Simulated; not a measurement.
# Simulated STM of Nb2NOF MXene, 2 layers, AB, part 3 of 3

Aim: Tersoff-Hamann images and vacuum spectra of Nb2NOF MXene, 2 layers, AB.

Plane-wave DFT, LDA, built-in PAW (the session's first sound run).

So far. Step 2 (Relaxation): The lattice constant a goes from 3.079 to 3.109 Å. Step 3 (Images and spectra): Over the biases and setpoints the corrugation runs from 0.0084 to 0.84 Å.

### Step 4. The same run with other settings

Level of this step: plane-wave DFT, LDA, built-in PAW; Tersoff-Hamann images.

A run with a changed input: it repeats the earlier run that gave the images with kpoints.mp_grid.grid from [24, 24, 1] to [6, 6, 1]; its output block differs too.

The input, input.yaml:

```yaml
crystal:
  lattice:
    - [3.1090901428, 0.0, 0.0]
    - [-1.5545450714, 2.6925510463, 0.0]
    - [0.0, 0.0, 29.172068674]
  atoms:
    - { symbol: F, position: [0.3333333333, 0.6666666667, 0.2913746054] }
    - { symbol: Nb, position: [0.6666666667, 0.3333333333, 0.3380924666] }
    - { symbol: "N", position: [0.0, 0.0, 0.3741330142] }
    - { symbol: Nb, position: [0.3333333333, 0.6666666667, 0.4150447997] }
    - { symbol: O, position: [0.6666666667, 0.3333333333, 0.4505183152] }
    - { symbol: F, position: [0.6666666667, 0.3333333333, 0.5501897902] }
    - { symbol: Nb, position: [0.0, 0.0, 0.5962732581] }
    - { symbol: "N", position: [0.3333333333, 0.6666666667, 0.63254522] }
    - { symbol: Nb, position: [0.6666666667, 0.3333333333, 0.6735098902] }
    - { symbol: O, position: [0.0, 0.0, 0.7086253946] }
kpoints:
  mp_grid: { grid: [6, 6, 1] }
hamiltonian:
  xc: lda
scf:
  occupations: { method: fermi_dirac, width: 0.05 }
  convergence: { dr2_threshold: 1.0e-09 }
  n_extra_bands: 18
efield:
  axis: 3
  dipole_correction: true
  ramp_position: 0.97
  ramp_width: 0.06
output:
  band_densities: [{ e_range: [-2.0, 0] }, { e_range: [0, 2.0] }]
  write_potential: true
  write_density: true
  volumetric_format: npy
basis:
  ecutwfc: "600 eV"
```

Run with:

```sh
> dft run input.yaml --threads 2 --pin off --max-ram 3072MiB --backend cpu --events-out ev --progress --plain --runs-dir out
```

Numbers of over 12 decimals in the logs are rounded to 6 here.

Log:

```text
[...]
Crystal: 10 atoms, lattice volume = 244.211 Å³
Basis set: ecut = 600 eV, 8217 PW (Γ)
Bands: 62, of which v1, the nominal top of the filled ones, is band 44 counted from 1 (43 counted from 0)
Symmetry: 6 space group operations
[...]
k-points: 7 of 36 (time reversal used)
[...]
SCF iter   1: F=—  HF=-21225.108397 eV  |F-HF|=—  |Δ(HF+E_count)|=         —  Δρ=1.45e-2  dr2=8.71e0  ethr=1.77e-3  p=-0.091 e·Å  D=-6.75e-2 V/Å  ΔV_dip=1.97 eV  dr2_dipole=4.55e0  V_vac-E_F(+/−)=6.01/4.05 eV  ⟨swp⟩=9.1  Hψ=2252  notcnv=0  defer=33
[...]
SCF iter  13: F=-21224.971882 eV  HF=-21224.971882 eV  |F-HF|=1.09e-10  |Δ(HF+E_count)|=   1.71e-9  Δρ=3.58e-7  dr2=1.76e-10  ethr=1.14e-12  p=-0.062 e·Å  D=-4.57e-2 V/Å  ΔV_dip=1.33 eV  dr2_dipole=3.74e-13  V_vac-E_F(+/−)=5.80/4.46 eV  ⟨swp⟩=16.6  Hψ=2064  notcnv=0
SCF 1 converged in 13 iterations: F = -21224.971882 eV  dr2 = 1.76e-10
[...]
SCF converged after 13 iterations
Free energy (F): -21224.971882 eV
[...]
Internal energy: -21224.961781 eV  (E = F + TS)
E sigma→0 (E₀):  -21224.966832 eV
Entropy (-TS):   -0.010100 eV (-1.010 meV/atom)
Fermi energy:    4.382712 eV
Dipole field:    D = -0.045710 V/Å  (p = -0.061690 e·Å, saw-weighted, corrected)
Work function:   Φ+ = 5.7961 eV   Φ− = 4.4626 eV
[...]
--- Band table (eV; the first three rows and the last of 7) ---
  k-point 0: bands = [... 40 lower, 2.7442, 2.7442, 2.9326, 2.9326, 3.9633, 4.1363, 5.5375, 5.5375, ... 14 higher]
  k-point 1: bands = [... 40 lower, 2.3597, 2.5662, 3.3129, 3.5089, 3.8611, 4.0501, 5.4193, 5.5958, ... 14 higher]
  k-point 2: bands = [... 40 lower, 1.9197, 2.1329, 4.5076, 4.6874, 4.7233, 4.8764, 5.5816, 5.7582, ... 14 higher]
  k-point 6: bands = [... 40 lower, 3.4056, 3.6251, 3.6410, 3.8370, 4.0935, 4.2933, 5.9203, 6.1110, ... 14 higher]
--- Band densities, each state counted as filled ---
  window                                       electrons  max residual (eV)  cut levels
  e_range: [-2, 0]                              6.000000             3.8e-6           0
  e_range: [0, 2]                              10.333333             3.2e-4           0
```

It took 8 s on 2 threads of Intel Xeon Platinum 8488C (Sapphire Rapids), shared host; peak memory 0.76 GiB; 16 s of CPU time.

```csv
quantity,this run,earlier run,difference
"work function, upper face (eV)",5.796,5.620,0.18
"work function, lower face (eV)",4.463,4.467,-0.0045
dipole along the normal (e·Å),-0.06169,-0.05334,-0.0084
decay constant at -2 V (Å⁻¹),1.480,1.431,0.049
"corrugation at -2 V, setpoint from 2.5 Å (Å)",0.3709,0.3575,0.013
decay constant at +2 V (Å⁻¹),1.285,1.108,0.18
"corrugation at +2 V, setpoint from 2.5 Å (Å)",0.4324,0.2773,0.16
```

What moves beyond 0.01 in its unit (for the dipole 0.5 % and 5e-5 e·Å, for corrugations under 0.1 Å a tenth of their size): dipole along the normal (-0.00835 e·Å), decay constant at +2 V (+0.177 Å⁻¹), work function, upper face (+0.176 eV), corrugation at +2 V, setpoint from 2.5 Å (+0.155 Å) and decay constant at -2 V (+0.0491 Å⁻¹), among others.

The change shows in the results, which are not taken further.

### Step 5. The same run with other settings

Another changed input: it repeats the earlier run that gave the images with efield.dipole_correction from true to false and efield.amplitude to 0.05; its output block differs too.

input.yaml, as its differences from that of step 4:

```diff
@@ -17,3 +17,3 @@
 kpoints:
-  mp_grid: { grid: [6, 6, 1] }
+  mp_grid: { grid: [24, 24, 1] }
 hamiltonian:
@@ -26,5 +26,6 @@
   axis: 3
-  dipole_correction: true
+  dipole_correction: false
   ramp_position: 0.97
   ramp_width: 0.06
+  amplitude: 0.05
 output:
```

Log:

```text
[...]
Crystal: 10 atoms, lattice volume = 244.211 Å³
Basis set: ecut = 600 eV, 8217 PW (Γ)
Bands: 62, of which v1, the nominal top of the filled ones, is band 44 counted from 1 (43 counted from 0)
Symmetry: 6 space group operations
[...]
k-points: 61 of 576 (time reversal used)
[...]
SCF iter   1: F=—  HF=-21225.106500 eV  |F-HF|=—  |Δ(HF+E_count)|=         —  Δρ=1.30e-2  dr2=5.27e0  ethr=1.77e-3  p=-0.091 e·Å  V_vac-E_F(+/−)=5.70/4.21 eV  ⟨swp⟩=9.1  Hψ=19577  notcnv=0  defer=277
[...]
SCF iter  10: F=-21224.979110 eV  HF=-21224.979110 eV  |F-HF|=3.02e-10  |Δ(HF+E_count)|=   1.47e-8  Δρ=5.40e-7  dr2=4.93e-10  ethr=1.14e-12  p=-0.042 e·Å  V_vac-E_F(+/−)=5.74/4.33 eV  ⟨swp⟩=17.2  Hψ=16610  notcnv=0
SCF 1 converged in 10 iterations: F = -21224.979110 eV  dr2 = 4.93e-10
[...]
SCF converged after 10 iterations
Free energy (F): -21224.979110 eV
[...]
Internal energy: -21224.957494 eV  (E = F + TS)
E sigma→0 (E₀):  -21224.968302 eV
Entropy (-TS):   -0.021616 eV (-2.162 meV/atom)
Fermi energy:    4.468327 eV
Dipole field:    D = -0.031292 V/Å  (p = -0.042231 e·Å, saw-weighted)
Work function:   not extracted (applied field tilts the vacuum); planar V_es + V_field profile in the machine report
[...]
--- Band table (eV; the first three rows and the last of 61) ---
  k-point 0: bands = [... 40 lower, 2.8292, 2.8292, 2.8578, 2.8578, 4.0379, 4.0577, 5.6165, 5.6165, ... 14 higher]
  k-point 1: bands = [... 40 lower, 2.7992, 2.8303, 2.8678, 2.8974, 4.0339, 4.0517, 5.4956, 5.5142, ... 14 higher]
  k-point 2: bands = [... 40 lower, 2.7152, 2.7528, 2.9805, 3.0127, 4.0074, 4.0264, 5.4299, 5.4510, ... 14 higher]
  k-point 60: bands = [... 40 lower, 3.4942, 3.5556, 3.7276, 3.7667, 4.1669, 4.2125, 6.0085, 6.0412, ... 14 higher]
--- Band densities, each state counted as filled ---
  window                                       electrons  max residual (eV)  cut levels
  e_range: [-2, 0]                              5.729167             4.5e-6           0
  e_range: [0, 2]                              11.506944             3.5e-4           0
```

Run time: 66 s. Hardware: 2 threads; peak memory 1.8 GiB; 2.2 min of CPU time.

```csv
quantity,this run,earlier run,difference
dipole along the normal (e·Å),-0.04223,-0.05334,0.011
decay constant at -2 V (Å⁻¹),1.438,1.431,0.0073
"corrugation at -2 V, setpoint from 2.5 Å (Å)",0.3574,0.3575,-1.1e-4
decay constant at +2 V (Å⁻¹),1.118,1.108,0.010
"corrugation at +2 V, setpoint from 2.5 Å (Å)",0.2782,0.2773,9.5e-4
```

The applied field differs between the two, so the dipoles differ in any case.

With the dipole correction off, the periodic images add a field of their own to the typed one.

Besides the dipole, what moves beyond 0.01 in its unit (for the dipole 0.5 % and 5e-5 e·Å, for corrugations under 0.1 Å a tenth of their size): decay constant at +2 V (+0.0101 Å⁻¹).

These numbers are not those of the isolated slab.

### Step 6. Summary of results

```json
{"work function": "5.62 eV", "filled states, sample bias -0.8 V, setpoint the mean density at 2.5 Å": "corrugation 0.38 Å, highest over O", "filled states, sample bias -0.8 V, setpoint the mean density at 4 Å": "corrugation 0.093 Å, highest over O", "filled states, sample bias -2 V, setpoint the mean density at 2.5 Å": "corrugation 0.36 Å, highest over O", "filled states, sample bias -2 V, setpoint the mean density at 4 Å": "corrugation 0.094 Å, highest over O", "filled states, sample bias -3 V, setpoint the mean density at 2.5 Å": "corrugation 0.41 Å, highest over O", "filled states, sample bias -3 V, setpoint the mean density at 4 Å": "corrugation 0.14 Å, highest over O", "empty states, sample bias +0.8 V, setpoint the mean density at 2.5 Å": "corrugation 0.84 Å, highest over Nb", "empty states, sample bias +0.8 V, setpoint the mean density at 4 Å": "corrugation 0.39 Å, highest over Nb", "empty states, sample bias +2 V, setpoint the mean density at 2.5 Å": "corrugation 0.28 Å, highest over O", "empty states, sample bias +2 V, setpoint the mean density at 4 Å": "corrugation 0.030 Å, highest over Nb", "empty states, sample bias +3 V, setpoint the mean density at 2.5 Å": "corrugation 0.11 Å, highest over O", "empty states, sample bias +3 V, setpoint the mean density at 4 Å": "corrugation 0.0084 Å, too flat to name a site"}
```

What this shows: The bright spots lie over O in the filled states and over Nb or, by bias and height, over O in the empty states, with corrugations from 0.0084 to 0.84 Å. Between 3 and 5 Å the density falls as exp(−2κz) with κ from 1.00 to 1.54 Å⁻¹, so the current drops by a factor of 7.4 to 22 per ångström. The Tersoff-Hamann model takes an s-wave tip and leaves out forces between tip and sample. Images nearer than 3 Å are at the edge of what it can describe. The main runs have no spin polarisation; a magnetic state could lie lower and would change these results. Spin-orbit coupling is left out. The MXene's terminations sit over the metal atoms of its far layer; the site over carbon or nitrogen, which some compounds prefer, was not run.

[Logs are printed without paths, hosts, clocks, repeated set-up lines and the standing remarks that a program may print on its own settings, such as how far it seeks lower states.]

[Hosts, paths, dates, database ids (printed as entryN), source tags and the programs' standing remarks are cut or masked in the printed files.]
